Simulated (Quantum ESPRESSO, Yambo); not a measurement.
Planning a run of Quantum ESPRESSO 7.5 on Ti2CO2 (MXene monolayer). The input:

```
&control
  calculation = 'nscf'
  prefix = 'x'
  outdir = 'o'
  pseudo_dir = 'pseudo'
/
&system
  ibrav = 0
  nat = 5
  ntyp = 3
  ecutwfc = 76.0
  nbnd = 210
  force_symmorphic = .true.
/
&electrons
  conv_thr = 1e-9
  electron_maxstep = 80
  diago_full_acc = .true.
  diago_thr_init = 5e-6
/
ATOMIC_SPECIES
  C 12.011 C.upf
  Ti 47.867 Ti.upf
  O 15.999 O.upf
CELL_PARAMETERS angstrom
  3.0291313401 -0.0000000000 0.0000000000
  -1.5145656700 2.6233046919 0.0000000000
  0.0000000000 0.0000000000 18.0000000000
ATOMIC_POSITIONS crystal
  C 0.0000000000 0.0000000000 0.5000000000
  Ti 0.3333333333 0.6666666667 0.5725987754
  Ti 0.6666666667 0.3333333333 0.4274012246
  O 0.6666666667 0.3333333333 0.6228030389
  O 0.3333333333 0.6666666667 0.3771969611
K_POINTS automatic
  6 6 1 0 0 0
```

```sh
OMP_NUM_THREADS=1 mpirun -n 4 pw.x -nk 4 -in pw.in > pw.out
```

Question: How long will it take on 4 MPI ranks of Arm Neoverse V1, shared host, and how much memory?

It took 49 s; on shared hardware allow 25 s to 98 s. Peak host memory was 1.0 GiB.

[Paths, hosts, dates, memory and timing lines, banners, echoed tables and standing remarks are left out of the program output.]

[Logs are printed without paths, hosts, clocks, repeated set-up lines and the standing remarks that a program may print on its own settings, such as how far it seeks lower states.]

[Runs of the session that timed out or met a known fault of the program may be left out.]

[Hosts, paths, dates, database ids (printed as entryN), source tags and the programs' standing remarks are cut or masked in the printed files.]
